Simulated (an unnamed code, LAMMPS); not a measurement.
**Al77Cu23 (at. %) with crystalline order left by the classical run (87 atoms): cost and accuracy of settings**

Aim: see how far forces, energy and pressure of Al77Cu23 (at. %) with crystalline order left by the classical run (87 atoms) move when the settings change, and what each change costs. A setting counts as converged where the r.m.s. difference of forces stays under 1 % of the r.m.s. force.

Method: Kohn-Sham DFT, PBE, PAW (set soft_2), plane waves, in the unnamed code.

Report form: the programs' logs are mostly left out.

## (1) The starting structure

The cell holds 87 atoms: 67 Al and 20 Cu. Cell: a = 11.156 Å, b = 11.156 Å, c = 11.156 Å, α = 90.0°, β = 90.0°, γ = 90.0°. 87 atoms (67 Al, 20 Cu) placed at random at 3.36 g/cm³, melted at 1800 K for 10 ps at fixed volume with the EAM Al-Cu potential (Cai and Ye, Phys. Rev. B 54, 8398 (1996)). Quenched from 1800 K to 300 K at 30 K/ps and zero pressure, held 5 ps.

Before any run, some limits are plain. The quench rate of 30 K/ps far exceeds what a furnace or splat quench reaches, so expect more defects and frozen-in strain than in a real sample. The network of bonds at the start is that of the classical potential that made the cell, and needn't be the one that DFT or experiment would give. The electron count is odd and the run has no spin polarisation.

## (2) How the cell was made

A classical potential supplies the starting structure, since it reaches far longer times than DFT.

This step: classical MD, EAM Al-Cu potential (Cai and Ye, Phys. Rev. B 54, 8398 (1996)) (LAMMPS 22 Jul 2025 - Update 4).

Contents of in.lmp:

```
# melt-quench of Al67Cu20
units metal
atom_style atomic
boundary p p p
region box block 0 11.4970 0 11.4970 0 11.4970
create_box 2 box
mass 1 26.9815   # Al
mass 2 63.5460   # Cu
create_atoms 1 random 67 787295 NULL overlap 1.87 maxtry 2000
create_atoms 2 random 20 787302 NULL overlap 1.87 maxtry 2000
pair_style eam/alloy
pair_coeff * * AlCu.eam.alloy Al Cu
neigh_modify delay 0 every 1 check yes
thermo_style custom step time temp pe press density
thermo_modify norm yes
timestep 0.002
thermo 100
min_style cg
minimize 1e-4 1e-4 200 2000
reset_timestep 0
velocity all create 1800 787296 mom yes dist gaussian
fix lim all nve/limit 0.05
fix lan all langevin 1800 1800 0.2 787297 zero yes
thermo 500
run 1000 post no
unfix lim
unfix lan
thermo 833
fix md all nvt temp 1800 1800 0.2
run 5000 post no
unfix md
thermo 2500
fix md all npt temp 1800 300 0.2 iso 0 0 2
run 25000 post no
unfix md
thermo 1250
fix md all npt temp 300 300 0.2 iso 0 0 2
run 2500 post no
unfix md
write_dump all custom glass.dump id type xs ys zs modify sort id
```

Started as:

```sh
$ lmp -in in.lmp -log none -nocite
```

## (3) Plane-wave single point

This run is the reference for what follows, at a cutoff of 420 eV.

Contents of input.yaml:

```yaml
crystal:
  lattice:
    - [11.15635, 0.0, 0.0]
    - [0.0, 11.15635, 0.0]
    - [0.0, 0.0, 11.15635]
  atoms:
    - { symbol: Al, position: [0.9346, 0.28336, 0.43122] }
    - { symbol: Al, position: [0.36603, 0.37501, 0.3261] }
    - { symbol: Al, position: [0.66495, 0.58592, 0.42133] }
    - { symbol: Al, position: [0.2941, 0.5392, 0.95577] }
    - { symbol: Al, position: [0.11902, 0.88853, 0.66823] }
    - { symbol: Al, position: [0.43082, 0.33453, 0.84952] }
    - { symbol: Al, position: [0.46296, 0.9183, 0.13452] }
    - { symbol: Al, position: [0.94799, 0.28585, 0.15095] }
[... 75 atom lines left out ...]
    - { symbol: Cu, position: [0.58107, 0.90102, 0.92072] }
    - { symbol: Cu, position: [0.25203, 0.70886, 0.56584] }
    - { symbol: Cu, position: [0.25716, 0.53664, 0.18319] }
    - { symbol: Cu, position: [0.23793, 0.71976, 0.82429] }
kpoints:
  mp_grid: { grid: [2, 2, 2] }
hamiltonian:
  xc: pbe
scf:
  occupations: { method: fermi_dirac, width: 0.1 }
output:
  forces: true
  stress: true
  populations: intrinsic
  dos:
    method: { smearing: { sigma: 0.15 } }
    de: 0.1
    projected: { site_lists: { Al: [Al], Cu: [Cu] } }
  eigenvalues: true
  write_density: true
  write_potential: true
  volumetric_format: npy
  elf: true
```

Started as:

```sh
$ dft run input.yaml --threads 4 --pin off --max-ram 8192MiB --backend cpu --events-out ev --progress --plain --runs-dir out
```

Run time: 4.3 min. Hardware: 4 threads of Arm Neoverse V1, shared host; peak memory 6 GiB.

The program notes that it cut back its work space to fit the memory limit.

Numbers from this run:

```yaml
free_energy: -168510.8283 eV
free_energy_per_atom: -1936.9061 eV/atom
scf_cycles: 9
pressure: -0.4012 GPa
r_m_s_force_component: 0.3394 eV/Å
longest_force: 1.163 eV/Å
fermi_energy: 9.144 eV
levels_partly_filled_by_over_2_per_cent: 113
```

The r.m.s. force component of 0.34 eV/Å and the pressure of -0.40 GPa set the scale for the differences below.

## (4) Accuracy high

The program's preset is set to high. The cutoff stays at 420 eV, so this doesn't test the plane-wave basis.

input.yaml, the sections that differ from step 3:

```yaml
output:
  forces: true
  stress: true
  populations: true
  dos:
    method: { smearing: { sigma: 0.1 } }
    de: 0.1
    projected: { site_lists: { Al: [Al], Cu: [Cu] } }
  eigenvalues: true
accuracy: high
# crystal, kpoints, hamiltonian, scf: as in step 3
```

Run time: 4.9 min. Hardware: 4 threads; peak memory 6.3 GiB.

Forces differ from the reference by 0.004 meV/Å r.m.s., 0.0011 % of their size, well within a tolerance of 1 %.

## (5) Dispersion D3(BJ)

Semilocal functionals miss long-range dispersion, so a term for it is added. Such a term doesn't depend on the density, so the levels stay.

This step: Kohn-Sham DFT, PBE+D3(BJ), PAW (set soft_2), plane waves (unnamed code).

Changes to input.yaml since step 4:

```diff
@@ -11,2 +11,3 @@
   xc: pbe
+  dispersion: d3bj
 scf:
@@ -22,2 +23 @@
   eigenvalues: true
-accuracy: high
```

It took 4.1 min on 4 threads; peak memory 6 GiB; 16 min of CPU time.

Forces differ from the reference by 3.6 meV/Å r.m.s., 1.0 % of their size; the pressure by -3.8 GPa.

## (6) Γ point alone

Dropping to Γ tests how far the cell itself samples the zone.

This step: Kohn-Sham DFT, PBE, PAW (set soft_2), plane waves (unnamed code).

input.yaml, the sections that differ from step 5:

```yaml
kpoints:
  mp_grid: { grid: [1, 1, 1] }
hamiltonian:
  xc: pbe
output:
  forces: true
  stress: true
  populations: intrinsic
  dos:
    method: { smearing: { sigma: 0.08 } }
    de: 0.1
    projected: { site_lists: { Al: [Al], Cu: [Cu] } }
  eigenvalues: true
# crystal, scf: as in step 5
```

Run time: 24 s. Hardware: 4 threads; peak memory 1.7 GiB; 93 s of CPU time.

Forces differ from the reference by 126 meV/Å r.m.s., 37 % of their size, far over a tolerance of 1 %; the energy by +99 meV/atom and the pressure by +0.35 GPa. The setting is coarser than the default on purpose.

## (7) A changed input

The input is spoilt on purpose; the run shows how that looks.

This step: Kohn-Sham DFT, PBE, PAW (set soft_2), localised support functions (medium) (unnamed code).

input.yaml, the sections that differ from step 6:

```yaml
kpoints:
  mp_grid: { grid: [2, 2, 2] }
scf:
  occupations: { method: fermi_dirac, width: 0.1 }
  eigensolver: { kind: { support_functions: { accuracy: medium, radius: 1.5 } } }
  max_iter: 50
output:
  forces: true
# crystal, hamiltonian: as in step 6
```

Run time: 1.5 s. Hardware: 4 threads; peak memory 0.29 GiB.

The program refuses radii under 3.65 Å for these atoms at this level.

## (8) What each setting buys

Each row is set against the plane-wave reference (Kohn-Sham DFT, PBE, PAW (set soft_2), plane waves; r.m.s. force component 0.339 eV/Å). Energies are set beside the reference only for runs with its functional, potentials and electron count. Times are for 4 threads of Arm Neoverse V1, shared host. The reference's time includes ELF and grids, which some other runs skip.

| run | Δ force, r.m.s. (meV/Å) | share of r.m.s. force (%) | Δ energy (meV/atom) | Δ pressure (GPa) | cycles | time | host memory (GiB) |
| --- | --- | --- | --- | --- | --- | --- | --- |
| reference | - | - | - | - | 9 | 4.3 min | 6.0 |
| accuracy high | 0.004 | 0.0011 | 0 | 0 | 11 | 4.9 min | 6.3 |
| dispersion D3(BJ) | 3.55 | 1.05 | - | -3.80 | 9 | 4.1 min | 6.0 |
| Γ point alone | 126 | 37.1 | 98.9 | 0.347 | 10 | 24 s | 1.7 |

## (9) What the reference run shows

The comparisons rest on this run, so its electronic structure is set out here.

Neighbours are counted within 3.52 Å (Al-Al), 3.52 Å (Al-Cu), 3.52 Å (Cu-Cu).

Length of the force by element and coordination:

| element | coordination | atoms | mean length of the force (eV/Å) | spread | least | most |
| --- | --- | --- | --- | --- | --- | --- |
| Al | all | 67 | 0.581 | 0.248 | 0.151 | 1.16 |
| Al | 11 | 2 | 0.398 | 0.039 | 0.359 | 0.437 |
| Al | 12 | 31 | 0.603 | 0.268 | 0.151 | 1.16 |
| Al | 13 | 30 | 0.592 | 0.221 | 0.283 | 1.13 |
| Al | 14 | 4 | 0.421 | 0.256 | 0.211 | 0.845 |
| Cu | all | 20 | 0.349 | 0.207 | 0.053 | 0.914 |
| Cu | 11 | 1 | 0.914 | 0 | 0.914 | 0.914 |
| Cu | 12 | 13 | 0.292 | 0.156 | 0.053 | 0.643 |
| Cu | 13 | 5 | 0.330 | 0.139 | 0.111 | 0.533 |
| Cu | 14 | 1 | 0.628 | 0 | 0.628 | 0.628 |

States in the cell by windows of 1 eV, zero at the Fermi level; the larger projections on atomic orbitals stand beside the total:

| from (eV) | to (eV) | total | Al p | Cu d | Al s |
| --- | --- | --- | --- | --- | --- |
| -18 | -11 | 0.0 | 0.0 | 0.0 | 0.0 |
| -11 | -10 | 4.8 | 1.4 | 0.0 | 2.7 |
| -10 | -9 | 11.9 | 5.6 | 0.0 | 5.1 |
| -9 | -8 | 12.8 | 7.0 | 0.1 | 4.7 |
| -8 | -7 | 18.7 | 10.9 | 0.5 | 6.3 |
| -7 | -6 | 20.2 | 11.7 | 1.2 | 6.2 |
| -6 | -5 | 30.4 | 16.2 | 4.4 | 8.3 |
| -5 | -4 | 49.5 | 16.9 | 24.5 | 6.1 |
| -4 | -3 | 142.9 | 20.0 | 117.2 | 3.7 |
| -3 | -2 | 61.7 | 18.7 | 36.6 | 4.8 |
| -2 | -1 | 31.9 | 15.5 | 6.6 | 7.5 |
| -1 | 0 | 35.6 | 19.4 | 3.3 | 9.3 |
| 0 | 1 | 33.9 | 19.6 | 1.8 | 8.1 |
| 1 | 2 | 39.4 | 22.5 | 1.2 | 9.2 |
| 2 | 3 | 36.5 | 20.2 | 0.8 | 8.2 |

The stored curve holds about 421 of the 581 electrons; the rest, give or take the few that broadening carries across the Fermi level, lie in deeper levels below its range.

The levels nearest the highest filled one (over half full), pooled over k-points and spins:

| level less the highest filled one (eV) | occupation |
| --- | --- |
| -0.0237 | 1.20 |
| -0.0227 | 1.20 |
| -0.021 | 1.19 |
| -0.0131 | 1.15 |
| -0.0114 | 1.14 |
| 0 | 1.08 |
| 0.0356 | 0.907 |
| 0.0419 | 0.876 |
| 0.0449 | 0.861 |
| 0.0532 | 0.821 |
| 0.0597 | 0.79 |
| 0.0658 | 0.761 |

ELF in the ac plane at fractional y = 0.318, with atoms of Al and Cu within 0.2 Å of it. It is the smooth field of the valence electrons, not physical close to the nuclei.

Ten even steps from '0' (0.05) to '9' (0.84), each cell a mean:
```
1233443212478864224788754321111
1245665433578765445522355312552
1256311466652114666301046413773
1354020377740103777400156421221
2366311577774126767765565543211
3479977777888777667776555566532
5689997776788766666664345677754
6335876652146656533454446677666
4020366651015656643465446766557
5110476775346555666653223444346
8644776666554433454432111233457
7755666554333333333321111245567
6544556553323333344443212365213
6655666665555555565466432463001
8877887777766666741026533455214
7877787777524677720104543355556
6665677667424666641136543345555
5666677666666655556676533456655
6655666666666654456777543467655
5654566556677765556544554466201
5643456667777787665100254455100
7522234556752367664010254356535
5311122334642244444434553345666
3211122112567653224788753233333
```
Columns run along a (11.2 Å), rows up along c (11.2 Å). Atoms in or near the plane, at fractional coordinates: Al at (0.43, 0.85), Al at (0.66, 0.11), Al at (0.07, 0.62), Al at (0.18, 0.84), Al at (0.68, 0.88), Al at (0.61, 0.35), Cu at (0.93, 0.90).

Valence density in the ac plane at fractional y = 0.318, with atoms of Al and Cu within 0.2 Å of it. It is the smooth field of the valence electrons, not physical close to the nuclei.

Ten steps, logarithmic in the rise over the least value, from '_' (0 e/Å³) to '@' (27 e/Å³), each cell a mean:
```
________________________....____________....________..::----::
..______________________..__________________________::++%%@@++
::__________________________________________________::**@@@@**
..__________________________________________________..--++++--
______________________..______________________________......__
________....________........__________________________________
______......________......____________________________________
________..____________________________________________________
______________________________________________________________
__________________________________________........____________
..________________________________________....::....__________
..________________________________________........____________
______________________________________________________________
______________________________________________________________
....____......__________________..____________________________
____..........____..____________..____________________________
__________..__________________________________________________
______________________________________....____________________
______________________________________....____________________
______________________......__________________________________
__..________________..........________________________________
............__________________________________________________
__..........__________________________________________________
____......______________________________....__________________
```
Columns run along a (11.2 Å), rows up along c (11.2 Å). Atoms in or near the plane, at fractional coordinates: Al at (0.43, 0.85), Al at (0.66, 0.11), Al at (0.07, 0.62), Al at (0.18, 0.84), Al at (0.68, 0.88), Al at (0.61, 0.35), Cu at (0.93, 0.90).

Within 0.4 eV of the Fermi level the largest share is Al p (60 % of the projected weight).

## (10) Local order

These statistics describe the geometry on which the runs were made.

Density 3.68 g/cm³, 15.96 Å³ an atom.

g(r), total and by pair (bins of 0.1 Å):

| r (Å) | total | Al-Al | Al-Cu | Cu-Cu |
| --- | --- | --- | --- | --- |
| 2.25 | 0.00 | 0.00 | 0.00 | 0.00 |
| 2.35 | 0.05 | 0.00 | 0.00 | 0.98 |
| 2.45 | 0.10 | 0.00 | 0.27 | 0.00 |
| 2.55 | 1.47 | 0.75 | 2.38 | 3.47 |
| 2.65 | 3.82 | 3.36 | 4.93 | 1.60 |
| 2.75 | 4.44 | 4.29 | 5.02 | 2.23 |
| 2.85 | 3.80 | 4.23 | 3.34 | 2.05 |
| 2.95 | 2.05 | 1.81 | 2.65 | 0.65 |
| 3.05 | 1.51 | 1.96 | 0.97 | 0.00 |
| 3.15 | 0.68 | 0.65 | 0.83 | 0.00 |
| 3.25 | 0.74 | 0.84 | 0.62 | 0.53 |
| 3.35 | 0.44 | 0.44 | 0.44 | 0.50 |
| 3.45 | 0.37 | 0.33 | 0.42 | 0.47 |
| 3.55 | 0.32 | 0.31 | 0.39 | 0.00 |
| 3.65 | 0.42 | 0.37 | 0.56 | 0.00 |
| 3.75 | 0.25 | 0.28 | 0.18 | 0.39 |
| 3.85 | 0.51 | 0.50 | 0.55 | 0.38 |
| 3.95 | 0.50 | 0.50 | 0.53 | 0.36 |
| 4.05 | 0.34 | 0.27 | 0.30 | 1.33 |
| 4.15 | 0.69 | 0.74 | 0.57 | 0.96 |
| 4.25 | 0.65 | 0.79 | 0.46 | 0.30 |
| 4.35 | 0.68 | 0.57 | 0.70 | 1.74 |
| 4.45 | 0.89 | 0.92 | 0.75 | 1.40 |
| 4.55 | 1.27 | 1.26 | 1.23 | 1.60 |
| 4.65 | 1.31 | 1.36 | 1.07 | 2.29 |
| 4.75 | 1.32 | 1.42 | 0.91 | 2.93 |
| 4.85 | 1.61 | 1.61 | 1.69 | 1.18 |
| 4.95 | 1.48 | 1.38 | 1.65 | 1.36 |
| 5.05 | 1.34 | 1.33 | 1.43 | 0.87 |
| 5.15 | 1.37 | 1.37 | 1.43 | 1.04 |
| 5.25 | 1.48 | 1.52 | 1.35 | 2.00 |
| 5.35 | 1.60 | 1.53 | 1.88 | 0.58 |
| 5.45 | 1.32 | 1.39 | 1.20 | 1.30 |
| 5.55 | 1.13 | 1.20 | 1.07 | 0.72 |

Neighbours by pair of elements; one cutoff, the widest of the pairs' first minima of g(r), serves all pairs of this metal:

| pair A-B | cutoff (Å) | bonds | mean length (Å) | spread (Å) | shortest (Å) | B about A | A about B |
| --- | --- | --- | --- | --- | --- | --- | --- |
| Al-Al | 3.52 | 314 | 2.89 | 0.217 | 2.52 | 9.37 | 9.37 |
| Al-Cu | 3.52 | 212 | 2.85 | 0.227 | 2.47 | 3.16 | 10.6 |
| Cu-Cu | 3.52 | 17 | 2.79 | 0.295 | 2.39 | 1.7 | 1.7 |

How many atoms have how many bonded neighbours:

| element | mean | 11 | 12 | 13 | 14 |
| --- | --- | --- | --- | --- | --- |
| Al | 12.5 | 2 | 31 | 30 | 4 |
| Cu | 12.3 | 1 | 13 | 5 | 1 |

Bond length by coordination (bonds to H left out):

| element | coordination | atoms | mean bond length (Å) |
| --- | --- | --- | --- |
| Al | 11 | 2 | 2.85 |
| Al | 12 | 31 | 2.85 |
| Al | 13 | 30 | 2.9 |
| Al | 14 | 4 | 2.97 |
| Cu | 11 | 1 | 2.77 |
| Cu | 12 | 13 | 2.81 |
| Cu | 13 | 5 | 2.90 |
| Cu | 14 | 1 | 2.91 |

For some of the pairs, g(r) has its first main peak near 2.8 Å (Al-Al), 2.7 Å (Al-Cu) and 2.5 Å (Cu-Cu). By these cutoffs 46 % of Al atoms have 12 and 65 % of Cu atoms have 12 bonded neighbours.

A closer look about Cu84, which has 14 bonded neighbours where the commonest count for Cu is 12: 15 atoms, nearest first, numbered in the order of the input, with positions taken from that point.

| atom | x | y | z | distance (Å) | bonds | Fx | Fy | Fz (eV/Å) |
| --- | --- | --- | --- | --- | --- | --- | --- | --- |
| Cu84 | 0.00 | 0.00 | 0.00 | 0.00 | 14 | -0.02 | -0.57 | 0.26 |
| Cu81 | -0.13 | 2.29 | 0.67 | 2.39 | 11 | -0.13 | 0.78 | 0.46 |
| Cu71 | 0.55 | -0.78 | -2.35 | 2.53 | 12 | 0.23 | 0.04 | 0.20 |
| Al46 | -1.00 | -2.27 | -0.74 | 2.59 | 13 | 0.16 | -0.17 | -0.26 |
| Al56 | 2.58 | 0.01 | -0.30 | 2.60 | 13 | -0.14 | 0.27 | -0.50 |
| Al48 | 1.35 | 0.26 | 2.27 | 2.66 | 13 | 0.89 | 0.60 | -0.31 |
| Al16 | -1.33 | 1.80 | -1.51 | 2.71 | 13 | -1.12 | 0.10 | 0.08 |
| Al7 | -1.32 | 0.19 | 2.39 | 2.73 | 13 | 0.23 | 0.59 | -0.22 |
| Al30 | 1.22 | 1.95 | -1.59 | 2.80 | 13 | 0.22 | -0.63 | 0.07 |
| Al19 | -2.91 | -0.06 | 0.30 | 2.93 | 12 | 0.15 | -0.23 | -0.69 |
| Al23 | 1.09 | -2.33 | 1.81 | 3.14 | 12 | -0.19 | -0.23 | -0.36 |
| Al45 | 1.79 | -2.71 | -0.82 | 3.35 | 12 | 0.37 | 0.09 | 0.20 |
| Al15 | -2.32 | -0.58 | -2.44 | 3.42 | 13 | 0.11 | 0.28 | 0.01 |
| Cu76 | 2.40 | 2.38 | 0.66 | 3.45 | 13 | 0.06 | 0.44 | 0.30 |
| Al33 | -1.78 | -2.38 | 1.79 | 3.47 | 13 | 0.35 | -0.12 | 0.32 |

The column of bonds counts only the pairs Al-Al within 3.52 Å, Al-Cu within 3.52 Å, Cu-Cu within 3.52 Å; other neighbours, such as metal atoms beside each other in a compound, aren't counted, and periodic images can show an atom twice.

## (11) What came out

```yaml
free_energy_per_atom: -1936.9061 eV/atom
pressure: -0.4012 GPa
r_m_s_force_component: 0.3394 eV/Å
wall_time_of_the_4_dft_runs: 14 min
```

Tightening the reference moves its forces by 0.0011 % with the preset high at the same cutoff, within the tolerance. No finished run tests a higher cutoff or a denser k-mesh on its own, so convergence there is open, and in a cell without a clear gap sampling can be the largest error. Of the other numerical variants, Γ point alone (37 %) lies over 1 %. The change to dispersion D3(BJ) moves the forces by 3.6 meV/Å r.m.s. (1.0 %).

113 levels are partly filled, by over 2 % (on the run's k-points), as in a metal. With the cutoffs above, 46 % of Al atoms have 12 and 65 % of Cu atoms have 12 bonded neighbours.

Caveats: The force components of 0.34 eV/Å r.m.s. reflect the temperature of the frame as well as the gap between the generating potential and DFT. The pressure of a single frame lacks the kinetic term.

[Logs are printed without paths, hosts, clocks, repeated set-up lines and the standing remarks that a program may print on its own settings, such as how far it seeks lower states.]

[Hosts, paths, dates, database ids (printed as entryN), source tags and the programs' standing remarks are cut or masked in the printed files.]
